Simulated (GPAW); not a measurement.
# Screening of a field by 1T-PbClBr monolayer

Aim: the dipole that a field along the normal induces in 1T-PbClBr monolayer.

Calculated with GPAW 26.7.0; GPAW, PAW setups; layer in a repeated cell with vacuum, relaxation of atoms and in-plane cell, in the first sound run; inputs show where later runs differ.

This is a report of a sequence of runs, with most program output left out.

## Step 1: The starting structure

The cell holds 3 atoms: 1 Br, 1 Pb and 1 Cl. Cell: a = 3.500 Å, b = 3.500 Å, c = 20.992 Å, α = 90.0°, β = 90.0°, γ = 120.0°. Vacuum lies along c.

## Step 2: Relaxing the atoms

Forces are removed first; all later runs use this geometry.

Input file run.py:

```python
import json
import numpy as np
from ase import Atoms
from ase.filters import FrechetCellFilter
from ase.optimize import BFGS
from gpaw import GPAW, PW

slab = Atoms(
    ['Br', 'Pb', 'Cl'],
    positions=[
        [1.74987, 1.01029, 9.00000],
        [0.00000, 0.00000, 10.64734],
        [-0.00000, 2.02058, 11.99181]],
    cell=[[3.49974, 0.0, 0.0], [-1.74987, 3.03087, 0.0], [0.0, 0.0, 20.9918]],
    pbc=[True, True, True])

slab.calc = GPAW(mode=PW(600), xc='PBE', kpts={'size': (9, 9, 1), 'gamma': True},
                 occupations={'name': 'fermi-dirac', 'width': 0.05}, nbands='200%',
                 convergence={'density': 1e-05}, maxiter=200,
                 symmetry={'tolerance': 1e-3}, txt='slab.txt')
result = {}
# The in-plane cell is free; stress needs a cell that repeats along all three vectors
path = []
opt = BFGS(FrechetCellFilter(slab, mask=[1, 1, 0, 0, 0, 1]), maxstep=0.2)
opt.attach(lambda: path.append((slab.get_potential_energy(), slab.positions.tolist(), slab.get_forces().tolist())))
result['relaxed'] = bool(opt.run(fmax=0.02, steps=45))
result['path'] = path
result['cell'] = slab.cell.tolist()
print('in-plane lattice', slab.cell.cellpar().round(4)[[0, 1, 5]])
energy = slab.get_potential_energy()
fermi = slab.calc.get_fermi_level()
v = slab.calc.get_electrostatic_potential().mean((0, 1)) - fermi
n = slab.calc.get_pseudo_density().mean((0, 1))
L = slab.cell[2, 2]
z = np.arange(len(v)) * L / len(v)
low, high = slab.positions[:, 2].min(), slab.positions[:, 2].max()
below, above = np.interp([low - 6.8, high + 6.8], z, v)
slopes = [np.interp(x, z, np.gradient(v, z)) for x in (low - 6.8, high + 6.8)]
eps = np.array([[slab.calc.get_eigenvalues(k, s) for k in range(len(slab.calc.get_ibz_k_points()))]
                for s in range(slab.calc.get_number_of_spins())]) - fermi
top, bottom = eps[eps < 0].max(), eps[eps > 0].min()
dipole = slab.get_dipole_moment()[2]
print(f'energy {energy:.4f} eV, Fermi level {fermi:.4f} eV, dipole {dipole:.5f} e A')
print(f'potential 6.8 A off the faces, from the Fermi level: lower {below:.4f} eV, upper {above:.4f} eV')
print(f'slope of the potential there: lower {slopes[0]:.5f}, upper {slopes[1]:.5f} eV/A')
print(f'nearest levels on the mesh: {top:.4f} and {bottom:.4f} eV')
print('magnetic moment', round(slab.get_magnetic_moment(), 3))
result.update(energy=energy, fermi=fermi, dipole=dipole, below=below, above=above, slopes=slopes, edges=[top, bottom],
              z=z.tolist(), v=v.tolist(), n=n.tolist(), positions=slab.positions.tolist(),
              forces=slab.get_forces(apply_constraint=False).tolist(), moments=slab.get_magnetic_moments().tolist())
json.dump(result, open('result.json', 'w'))
```

Run with:

```sh
> OMP_NUM_THREADS=1 OPENBLAS_NUM_THREADS=1 python run.py
```

Elapsed: 16 min, on 1 thread of Intel Xeon at 2.80GHz (Skylake/Cascade Lake), shared host; peak memory 0.63 GiB.

This step gave:

```yaml
dipole_along_the_normal: -0.006843 e·Å
levels_nearest_the_fermi_level_on_the_mesh: -1.403, 1.484 eV from the Fermi level
```

The electrostatic potential energy of an electron (without an applied field's), less the Fermi level, planar mean by z:

z (Å), electrostatic potential energy of an electron (without an applied field's), less the Fermi level, planar mean (eV) and a bar from the least value:
```
        0        5.8 ##############################
        1        5.8 ##############################
        2        5.7 ##############################
        3        5.7 ##############################
        4        5.7 ##############################
        5        5.7 ##############################
        6        5.7 ##############################
        7        5.7 ##############################
        8        3.9 ##########################
        9       -7.5 #
       10       -3.4 ##########
       11       -7.7 
       12       -7.6 
       13        4.4 ###########################
       14        5.7 ##############################
       15        5.8 ##############################
       16        5.8 ##############################
       17        5.8 ##############################
       18        5.8 ##############################
       19        5.8 ##############################
       20        5.8 ##############################
```

Pseudo valence density, planar mean against z:

| z (Å) | pseudo valence density, planar mean (e/Å³) |
| --- | --- |
| 5 | 8.1e-6 |
| 6 | 1.9e-4 |
| 7 | 0.00423 |
| 8 | 0.0957 |
| 9 | 0.239 |
| 10 | 0.297 |
| 11 | 0.479 |
| 12 | 0.290 |
| 13 | 0.0819 |
| 14 | 0.00295 |
| 15 | 1.2e-4 |
| 16 | 4.7e-6 |

The relaxation lowered the energy of the cell by 4.80 eV (energies extrapolated to zero smearing; the optimiser's log prints free energies). The largest force left on a free atom is 0.0022 eV/Å.

## Step 3: The slab's potential

With the geometry fixed, the planar mean of the potential gives the vacuum level on each side.

This step: GPAW, PAW setups; slab in vacuum (GPAW 26.7.0).

The cell differs from the one that the last finished run ended in (c 20.992 → 21.158 Å).

Changes to run.py since step 2:

```diff
@@ -3,4 +3,2 @@
 from ase import Atoms
-from ase.filters import FrechetCellFilter
-from ase.optimize import BFGS
 from gpaw import GPAW, PW
@@ -10,21 +8,14 @@
     positions=[
-        [1.74987, 1.01029, 9.00000],
-        [0.00000, 0.00000, 10.64734],
-        [-0.00000, 2.02058, 11.99181]],
-    cell=[[3.49974, 0.0, 0.0], [-1.74987, 3.03087, 0.0], [0.0, 0.0, 20.9918]],
-    pbc=[True, True, True])
+        [2.21544, 1.27909, 9.00000],
+        [-0.00000, 0.00000, 10.70191],
+        [0.00000, 2.55818, 12.15790]],
+    cell=[[4.43089, -0.0, 0.0], [-2.21544, 3.83727, 0.0], [0.0, 0.0, 21.1579]],
+    pbc=[True, True, False])
 
-slab.calc = GPAW(mode=PW(600), xc='PBE', kpts={'size': (9, 9, 1), 'gamma': True},
+slab.calc = GPAW(mode=PW(400), xc='PBE', kpts={'size': (9, 9, 1), 'gamma': True},
                  occupations={'name': 'fermi-dirac', 'width': 0.05}, nbands='200%',
                  convergence={'density': 1e-05}, maxiter=200,
+                 poissonsolver={'dipolelayer': 'xy'},
                  symmetry={'tolerance': 1e-3}, txt='slab.txt')
 result = {}
-# The in-plane cell is free; stress needs a cell that repeats along all three vectors
-path = []
-opt = BFGS(FrechetCellFilter(slab, mask=[1, 1, 0, 0, 0, 1]), maxstep=0.2)
-opt.attach(lambda: path.append((slab.get_potential_energy(), slab.positions.tolist(), slab.get_forces().tolist())))
-result['relaxed'] = bool(opt.run(fmax=0.02, steps=45))
-result['path'] = path
-result['cell'] = slab.cell.tolist()
-print('in-plane lattice', slab.cell.cellpar().round(4)[[0, 1, 5]])
 energy = slab.get_potential_energy()
```

It took 43 s on 1 thread; peak memory 0.25 GiB.

Numbers from this step:

| Item | Value |
| --- | --- |
| dipole along the normal | -0.005469 e·Å |
| levels nearest the Fermi level on the mesh | -1.849, 1.040 eV from the Fermi level |
| upper work function | 5.342 eV |
| lower work function | 5.284 eV |
| upper ionisation energy | 7.191 eV |

The electrostatic potential energy of an electron (without an applied field's), less the Fermi level, planar mean by z:

| z (Å) | electrostatic potential energy of an electron (without an applied field's), less the Fermi level, planar mean (eV) |
| --- | --- |
| 0 | 5.31 |
| 1 | 5.28 |
| 2 | 5.28 |
| 3 | 5.28 |
| 4 | 5.28 |
| 5 | 5.28 |
| 6 | 5.28 |
| 7 | 5.22 |
| 8 | 3.84 |
| 9 | -7.92 |
| 10 | -2.99 |
| 11 | -9.51 |
| 12 | -7.39 |
| 13 | 3.61 |
| 14 | 5.28 |
| 15 | 5.34 |
| 16 | 5.34 |
| 17 | 5.34 |
| 18 | 5.34 |
| 19 | 5.34 |
| 20 | 5.34 |
| 21 | 5.33 |

Pseudo valence density, planar mean against z:

z (Å), pseudo valence density, planar mean (e/Å³) and a bar from the least value:
```
     0.00      0.000 
     0.65      0.000 
     1.08      0.000 
     1.73      0.000 
     2.16      0.000 
     2.81      0.000 
     3.45      0.000 
     3.89      0.000 
     4.53      0.000 
     5.18      0.000 
     5.61      0.000 
     6.26      0.000 
     6.69      0.001 
     7.34      0.010 
     7.99      0.074 ###
     8.42      0.200 ########
     9.07      0.235 ##########
     9.72      0.250 ##########
    10.15      0.324 #############
    10.79      0.734 ##############################
    11.23      0.369 ###############
    11.87      0.325 #############
    12.52      0.271 ###########
    12.95      0.114 #####
    13.60      0.014 #
    14.25      0.002 
    14.68      0.000 
    15.33      0.000 
    15.76      0.000 
    16.41      0.000 
    17.06      0.000 
    17.49      0.000 
    18.14      0.000 
    18.78      0.000 
    19.21      0.000 
    19.86      0.000 
    20.29      0.000 
    20.94      0.000
```

The layer is gapped, so the Fermi level lies somewhere inside the gap, set by smearing and numerics, and these work functions are no property of the material; the band edges below the vacuum level are. The potential is flat to 2.0e-5 eV/Å where it is read, so the vacuum is wide enough.

## Step 4: Field on

A uniform field along the normal polarises the slab; the atoms stay fixed, so this is the electronic response alone.

Changes to run.py since step 3:

```diff
@@ -4,2 +4,3 @@
 from gpaw import GPAW, PW
+from gpaw.external import ConstantElectricField
 
@@ -18,2 +19,3 @@
                  poissonsolver={'dipolelayer': 'xy'},
+                 external=ConstantElectricField(-0.2, [0, 0, 1]),
                  symmetry={'tolerance': 1e-3}, txt='slab.txt')
```

Wall time 1.9 min (1 thread); peak memory 0.4 GiB.

This step gave:

| Item | Value |
| --- | --- |
| dipole along the normal | -0.08667 e·Å |
| levels nearest the Fermi level on the mesh | -1.669, 1.215 eV from the Fermi level |
| potential below the slab, the applied field's own ramp left out | 5.012 eV from the Fermi level |
| potential above the slab, the applied field's own ramp left out | 5.935 eV from the Fermi level |

Table of electrostatic potential energy of an electron (without an applied field's), less the Fermi level, planar mean by z:

z (Å), electrostatic potential energy of an electron (without an applied field's), less the Fermi level, planar mean (eV) and a bar from the least value:
```
      0.0        5.5 #############################
      0.5        5.0 ############################
      1.0        5.0 ############################
      1.5        5.0 ############################
      2.0        5.0 ############################
      2.5        5.0 ############################
      3.0        5.0 ############################
      3.5        5.0 ############################
      4.0        5.0 ############################
      4.5        5.0 ############################
      5.0        5.0 ############################
      5.5        5.0 ############################
      6.0        5.0 ############################
      6.5        5.0 ############################
      7.0        5.0 ############################
      7.5        4.7 ############################
      8.0        3.6 ##########################
      8.5       -1.2 #################
      9.0       -8.0 #####
      9.5       -3.2 ##############
     10.0       -2.9 ##############
     10.5      -10.8 
     11.0       -9.3 ###
     11.5       -2.7 ###############
     12.0       -7.0 #######
     12.5       -2.2 ###############
     13.0        4.2 ###########################
     13.5        5.6 #############################
     14.0        5.9 ##############################
     14.5        5.9 ##############################
     15.0        5.9 ##############################
     15.5        5.9 ##############################
     16.0        5.9 ##############################
     16.5        5.9 ##############################
     17.0        5.9 ##############################
     17.5        5.9 ##############################
     18.0        5.9 ##############################
     18.5        5.9 ##############################
     19.0        5.9 ##############################
     19.5        5.9 ##############################
     20.0        5.9 ##############################
     20.5        5.9 ##############################
     21.0        5.7 ##############################
```

Force by atom:

| atom | x (eV/Å) | y (eV/Å) | z (eV/Å) | size |
| --- | --- | --- | --- | --- |
| Br1 | 0.0000 | 0.0000 | 0.0435 | 0.0435 |
| Pb2 | 0.0000 | 0.0000 | -0.0984 | 0.0984 |
| Cl3 | 0.0000 | 0.0000 | 0.0547 | 0.0547 |

The dipole is now -0.0867 e Å, against -0.0055 in the run without a field.

## Step 5: In a field

Changes to run.py since step 4:

```diff
@@ -19,3 +19,3 @@
                  poissonsolver={'dipolelayer': 'xy'},
-                 external=ConstantElectricField(-0.2, [0, 0, 1]),
+                 external=ConstantElectricField(-0.1, [0, 0, 1]),
                  symmetry={'tolerance': 1e-3}, txt='slab.txt')
```

Run time: 1.9 min. Hardware: 1 thread; peak memory 0.4 GiB.

This step gave:

```yaml
dipole_along_the_normal: -0.04608 e·Å
levels_nearest_the_fermi_level_on_the_mesh: -1.661, 1.226 eV from the Fermi level
potential_below_the_slab_the_applied_field_s_own_ramp_left_out: 5.246 eV from the Fermi level
potential_above_the_slab_the_applied_field_s_own_ramp_left_out: 5.736 eV from the Fermi level
```

The electrostatic potential energy of an electron (without an applied field's), less the Fermi level, planar mean by z:

| z (Å) | electrostatic potential energy of an electron (without an applied field's), less the Fermi level, planar mean (eV) |
| --- | --- |
| 0 | 5.49 |
| 1 | 5.25 |
| 2 | 5.25 |
| 3 | 5.25 |
| 4 | 5.25 |
| 5 | 5.25 |
| 6 | 5.24 |
| 7 | 5.19 |
| 8 | 3.83 |
| 9 | -7.87 |
| 10 | -2.85 |
| 11 | -9.28 |
| 12 | -7.08 |
| 13 | 3.98 |
| 14 | 5.67 |
| 15 | 5.73 |
| 16 | 5.74 |
| 17 | 5.74 |
| 18 | 5.74 |
| 19 | 5.74 |
| 20 | 5.74 |
| 21 | 5.60 |

The dipole is now -0.0461 e Å, against -0.0055 in the run without a field.

## Step 6: Field on

Changes to run.py since step 5:

```diff
@@ -19,3 +19,3 @@
                  poissonsolver={'dipolelayer': 'xy'},
-                 external=ConstantElectricField(-0.1, [0, 0, 1]),
+                 external=ConstantElectricField(-0.05, [0, 0, 1]),
                  symmetry={'tolerance': 1e-3}, txt='slab.txt')
```

The job ended after 1.9 min (1 thread; peak memory 0.4 GiB).

Electrostatic potential energy of an electron (without an applied field's), less the Fermi level, planar mean against z:

z (Å), electrostatic potential energy of an electron (without an applied field's), less the Fermi level, planar mean (eV) and a bar from the least value:
```
      0.0        5.5 ##############################
      0.5        5.4 #############################
      1.0        5.4 #############################
      1.5        5.4 #############################
      2.0        5.4 #############################
      2.5        5.4 #############################
      3.0        5.4 #############################
      3.5        5.4 #############################
      4.0        5.4 #############################
      4.5        5.4 #############################
      5.0        5.4 #############################
      5.5        5.4 #############################
      6.0        5.4 #############################
      6.5        5.3 #############################
      7.0        5.3 #############################
      7.5        5.1 #############################
      8.0        3.9 ###########################
      8.5       -0.9 ##################
      9.0       -7.8 #####
      9.5       -3.0 ##############
     10.0       -2.8 ###############
     10.5      -10.8 
     11.0       -9.3 ###
     11.5       -2.8 ###############
     12.0       -7.1 #######
     12.5       -2.4 ###############
     13.0        3.9 ###########################
     13.5        5.3 #############################
     14.0        5.6 ##############################
     14.5        5.6 ##############################
     15.0        5.6 ##############################
     15.5        5.6 ##############################
     16.0        5.6 ##############################
     16.5        5.6 ##############################
     17.0        5.6 ##############################
     17.5        5.6 ##############################
     18.0        5.6 ##############################
     18.5        5.6 ##############################
     19.0        5.6 ##############################
     19.5        5.6 ##############################
     20.0        5.6 ##############################
     20.5        5.6 ##############################
     21.0        5.6 ##############################
```

## Step 7: In a field

Changes to run.py since step 6:

```diff
@@ -19,3 +19,3 @@
                  poissonsolver={'dipolelayer': 'xy'},
-                 external=ConstantElectricField(-0.05, [0, 0, 1]),
+                 external=ConstantElectricField(0.05, [0, 0, 1]),
                  symmetry={'tolerance': 1e-3}, txt='slab.txt')
```

Wall time 1.9 min (1 thread); peak memory 0.4 GiB.

## Step 8: Field on

Changes to run.py since step 7:

```diff
@@ -19,3 +19,3 @@
                  poissonsolver={'dipolelayer': 'xy'},
-                 external=ConstantElectricField(0.05, [0, 0, 1]),
+                 external=ConstantElectricField(0.1, [0, 0, 1]),
                  symmetry={'tolerance': 1e-3}, txt='slab.txt')
```

Run time: 1.9 min. Hardware: 1 thread; peak memory 0.4 GiB.

(Continued in part 2 of 2.)

[Logs are printed without paths, hosts, clocks, repeated set-up lines and the standing remarks that a program may print on its own settings, such as how far it seeks lower states.]

[Hosts, paths, dates, database ids (printed as entryN), source tags and the programs' standing remarks are cut or masked in the printed files.]
